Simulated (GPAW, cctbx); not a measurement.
# How far are the atoms of BeS from free atoms?

Aim: compute the bonding part of the density of BeS, find which reflections carry it, and see how it biases an ordinary refinement.

The structure was built from the zinc-blende structure type, with a starting volume within about 10 % of a database entry's, and then relaxed; it need not be the stable form. All numbers below are calculated.

## Step 1: Find the equilibrium geometry

The density hangs on the geometry, so cell and atoms are relaxed first, with the symmetry held. The cutoff is set higher than for the density because stress converges slowly with plane waves.

Settings: GPAW 26.7.0, PBE, 570 eV, 5×5×5 k-points, Fermi–Dirac width 0.05 eV, BFGS to 0.03 eV/Å.

```text
cell
1.0
     0.000000000    2.501597791    2.501597791
     2.501597791    0.000000000    2.501597791
     2.501597791    2.501597791    0.000000000
Be S
1 1
Direct
0.000000000 0.000000000 0.000000000
0.750000000 0.750000000 0.750000000
```

```console
$ OMP_NUM_THREADS=1 mpirun -n 4 gpaw python run.py > gpaw.log
```

```text
BFGS:    0       -9.877548        0.551612
BFGS:    1       -9.889370        0.462444
BFGS:    2       -9.915209        0.033436
BFGS:    3       -9.915491        0.001895
cell  3.4574 3.4574 3.4574  60.00 60.00 60.00
volume 29.223 A^3, largest force 0.000 eV/A, largest stress 0.02 GPa
```

After 3 steps the volume has changed by -6.7 % and the energy by -0.038 eV; the largest stress left is 0.02 GPa. It took 6 s on 4 cores of Arm Neoverse V2 (shared host), peak memory 0.6 GiB.

Relaxed structure: F-43m (no. 216), a = 4.8895 Å, b = 4.8895 Å, c = 4.8895 Å, α = 90.00°, β = 90.00°, γ = 90.00°.

| atom | mult. | x | y | z |
| --- | --- | --- | --- | --- |
| S1 | 4 | 1/4 | 3/4 | 3/4 |
| Be1 | 4 | 0 | 0 | 0 |

## Step 2: Density and charge transfer

X-rays see the whole electron density, so the PAW density is rebuilt with its core regions. Subtracting spherical free atoms from the same code cancels the cores and leaves the deformation density Δρ, the part due to bonding.

Settings: PBE, 450 eV, 7×7×7 k-points, Fermi–Dirac width 0.05 eV; primitive cell of 2 atoms.

```console
$ OMP_NUM_THREADS=1 mpirun -n 4 gpaw python run.py > gpaw.log
```

```text
|iter:   1|       0s |  -10.026789 | -0.11 |       |
|iter:   2|       0s |  -10.012807 | -2.34 | -0.94 |
|iter:   3|       1s |   -9.914835 | -2.01 | -0.97 |
...
|iter:   6|       1s |   -9.918610c| -5.51 | -2.77 |
|iter:   7|       1s |   -9.918611c| -7.03 | -3.68 |
|iter:   8|       1s |   -9.918611c| -8.05c| -4.17c|
```

```text
grid (36, 36, 36)  electrons 20.000  moved by bonding 0.431 e
deformation density beyond 0.5 A of the nuclei: max 0.179, min -0.101 e/A^3
atom        x       y       z   Voronoi charge  moment
S 1    0.2500  0.2500  0.2500     -0.085       0.00
Be2    0.0000  0.0000  0.0000      0.085       0.00
mean inner potential of superposed free atoms 13.352 V
total magnetic moment 0.000 muB
```

Deformation density in a plane through the shortest contact of the S atom at the origin, in 0.01 e/Å³ (clipped at ±99); x from -1.6 to 3.7 Å, y from 2.4 down to -2.4 Å:

```text
  7   0   .   .  -1  -4  -3  -3  -3  -3  -2  -2  -2  -2  -2  -2
 13   7   .   .   0  -5  -4  -3  -3  -3  -3  -2  -2  -2  -2  -2
  7   1   .   .   1  -2  -3  -3  -3  -3  -3  -2  -2  -2  -2  -2
  0  -2   2  10  11   5   1  -1  -3  -4  -4  -3  -2  -2  -2  -2
 -2  -1   5  15  17   8   2   2  -1  -4  -5  -3  -2  -2  -2  -2
 -2  -2   0   3   .   .   3  10   7   0   .   .  -1  -4  -3  -3
 -2  -3  -5 -10   .   .   8  18  12   7   .   .  -1  -5  -4  -3
 -2  -2  -1  -2   .   .   1  10   7   1   .   .   1  -2  -3  -3
 -2  -2   0   2  -1  -5  -3   1   0  -2   3  11  11   5   0  -1
 -2  -2  -1   0  -1  -2  -2  -2  -2   0   5  15  17   7   2   2
 -3  -3  -2  -2  -2  -2  -2  -2  -2  -1   0   3   .   .   4  11
 -3  -3  -3  -2  -2  -2  -2  -2  -2  -3  -5 -10   .   .   9  18
 -3  -3  -3  -2  -2  -2  -2  -2  -2  -2  -1  -2   .   .   1  10
```

Atoms in or within 0.15 Å of the plane: S (2.8, -2.0), S (0.0, 0.0), Be (2.1, 0.0), Be (-0.7, 2.0) Å. Dots mark points within about 0.45 Å of a nucleus; large values next to them are atomic features.

S gains most (-0.09 e) and Be loses most (+0.09 e), as electronegativity suggests. Such charges fall far short of formal ones, since overlapping free atoms already put density on their neighbours. Along the shortest contact from the S atom at the map's origin, S–Be at 2.12 Å, Δρ is +0.16 e/Å³ at the midpoint and highest, +0.18, 0.92 Å from S (points within 0.5 Å of a nucleus left out): a bond charge, the mark of covalency, pulled towards S. Point values carry grid noise of about 0.01 e/Å³. The run needed 8 iterations, 3.7 s.

## Step 3: From the density to structure factors

The Fourier components of Δρ, added to those of the free atoms, give the static X-ray structure factors; the Mott–Bethe relation turns them into the Fourier components V of the potential that fast electrons feel.

```text
static structure factors of the conventional cell: F in electrons, V (Mott-Bethe) in volts
   h  k  l      d  |F| table  |F| free   |F| DFT   change   |V| free  |V| DFT  change %
   1  1  1  2.8230    47.838    47.919    48.738    0.819     5.730    5.455     -4.8
   0  2  0  2.4447    35.826    35.869    35.921    0.052     2.843    2.831     -0.4
   0  2  2  1.7287    43.699    43.742    43.598   -0.145     4.249    4.266      0.4
   1  3  1  1.4742    34.623    34.644    34.242   -0.402     2.680    2.716      1.3
   2  2  2  1.4115    26.927    26.974    26.792   -0.182     1.642    1.659      1.0
   0  4  0  1.2224    37.117    37.058    36.826   -0.232     2.516    2.530      0.5
   1  3  3  1.1217    30.376    30.320    30.430    0.110     1.763    1.757     -0.4
   0  4  2  1.0933    23.717    23.685    23.670   -0.015     1.140    1.140      0.1
   2  4  2  0.9981    33.481    33.394    33.409    0.015     1.820    1.820     -0.0
   3  3  3  0.9410    27.604    27.537    27.512   -0.025     1.337    1.338      0.1
   1  5  1  0.9410    27.604    27.537    27.546    0.009     1.337    1.337     -0.0
```

The largest X-ray change is +0.82 e on 111, 1.7 % of |F|. For electrons V goes as (Z − F)/g², so a change of F counts against Z − F, which is small at low angle and wherever the atoms' terms cancel: |V| of 111 moves by -4.8 % (5.73 to 5.46 V) against +1.7 % in |F|. The last three rows change by 0.03 e or less, against 0.82 e at the top: the effect is concentrated at low angle. The tabulated Hartree–Fock atoms differ from the free DFT atoms by up to 0.09 e, so the choice of reference atom matters too.

## Step 4: The functional ladder

The same geometry is run with other functionals, to see whether the bonding signal is larger than the spread between approximations. Free atoms are LDA for LDA and PBE otherwise, meta-GGAs and hybrids keep PBE cores; hybrids take a coarser mesh, so PBE is repeated on it.

```csv
run,ΔF 111 (e),ΔF 131 (e),ΔF 040 (e),q(S) (e),moved (e),time
PBE,+0.819,-0.402,-0.232,-0.085,0.431,3.7 s
LDA,+0.781,-0.390,-0.233,-0.069,0.421,3.5 s
RPBE,+0.843,-0.423,-0.232,-0.095,0.441,3.6 s
r2SCAN,+0.845,-0.462,-0.265,-0.118,0.453,5 s
HSE06 4×4×4,+0.861,-0.444,-0.256,-0.109,0.455,92 s
PBE 4×4×4,+0.840,-0.407,-0.235,-0.090,0.438,2.9 s
PBE 300 eV,+0.817,-0.403,-0.232,-0.086,0.430,2.8 s
PBE 650 eV,+0.820,-0.400,-0.231,-0.087,0.432,3.8 s
PBE 3×3×3,+0.897,-0.420,-0.242,-0.102,0.456,2.9 s
PBE 150 eV (unsound),+0.801,-0.437,-0.297,-0.095,0.427,2.8 s
```

At the base's settings ΔF(111) spans +0.781 to +0.845 e, a spread of 8 % of the PBE value; over the three listed reflections the spread is at most 18 %, so sign and size hold across the functionals. Like for like on the coarse mesh, ΔF(111) goes from +0.840 e (PBE) to +0.861 e (HSE06), at 32 times the time; the mesh alone moves PBE by +0.021 e. The run marked unsound (cutoff far too low) misses ΔF(111) by 0.018 e. The hybrid runs use crystal symmetry and a single coarse mesh, with no separate check of either. Times are from shared hosts.

## Step 5: What a spherical-atom refinement makes of it

Routine crystallography fits spherical atoms. To see the bias, intensities are simulated from tabulated atoms plus the DFT change ΔF, so that bonding alone can misfit (1362 reflections of the full sphere, merged to the counts below, to 0.45 Å, 1 % proportional noise plus counting noise, assumed isotropic U as listed, Δρ smeared by the mean U) and refined with cctbx over different ranges.

| range | data | R1 | GooF | U S1 (true 0.0112) | U Be1 (true 0.0153) | largest shift (Å) | Δρ max, min (e/Å³) |
| --- | --- | --- | --- | --- | --- | --- | --- |
| all data | 94 | 0.0043 | 1.67 | 0.0112 | 0.0157 | 0.0000 | 0.07, -0.07 |
| low resolution, d > 0.84 | 19 | 0.0065 | 3.25 | 0.0112 | 0.0151 | 0.0000 | 0.06, -0.05 |
| high order, d < 0.75 | 69 | 0.0028 | 0.98 | 0.0112 | 0.0157 | 0.0000 | 0.03, -0.04 |
| occupancies free, d > 0.7 | 31 | 0.0051 | 2.59 | 0.0111 | 0.0156 | 0.0000 | 0.06, -0.05 |

With all data GooF is 1.67, so the misfit of spherical atoms stands above the noise; the top residual peak lies 1.00 Å from S and 1.11 Å from Be, between them. No U is off by more than 3 s.u. at low resolution. Symmetry fixes every coordinate, so the shifts are zero by construction. With S1 held at 1 and the scale free, the other occupancies refine to Be1 1.004(0.017), within three s.u. of full.

## Step 6: Answer

Bonding moves 0.43 e in the primitive cell of BeS and changes the structure factors of the conventional cell in the table above by at most 0.82 e (111, 1.7 %). The shortest bond, S–Be, has Δρ = +0.16 e/Å³ at its midpoint, a covalent bond charge. At the base's settings ΔF(111) spans +0.781 to +0.845 e, a spread of 8 % of the PBE value; over the three listed reflections the spread is at most 18 %, so sign and size hold across the functionals. With all data GooF is 1.67, so the misfit of spherical atoms stands above the noise. Limits: static density, frozen cores, no spin–orbit coupling.

[Outputs are excerpts: Python notices, other lines and further rows are left out; steps that failed or that the build refused (PBEsol, TPSS) are not shown.]

[Logs are printed without paths, hosts, clocks, repeated set-up lines and the standing remarks that a program may print on its own settings, such as how far it seeks lower states.]
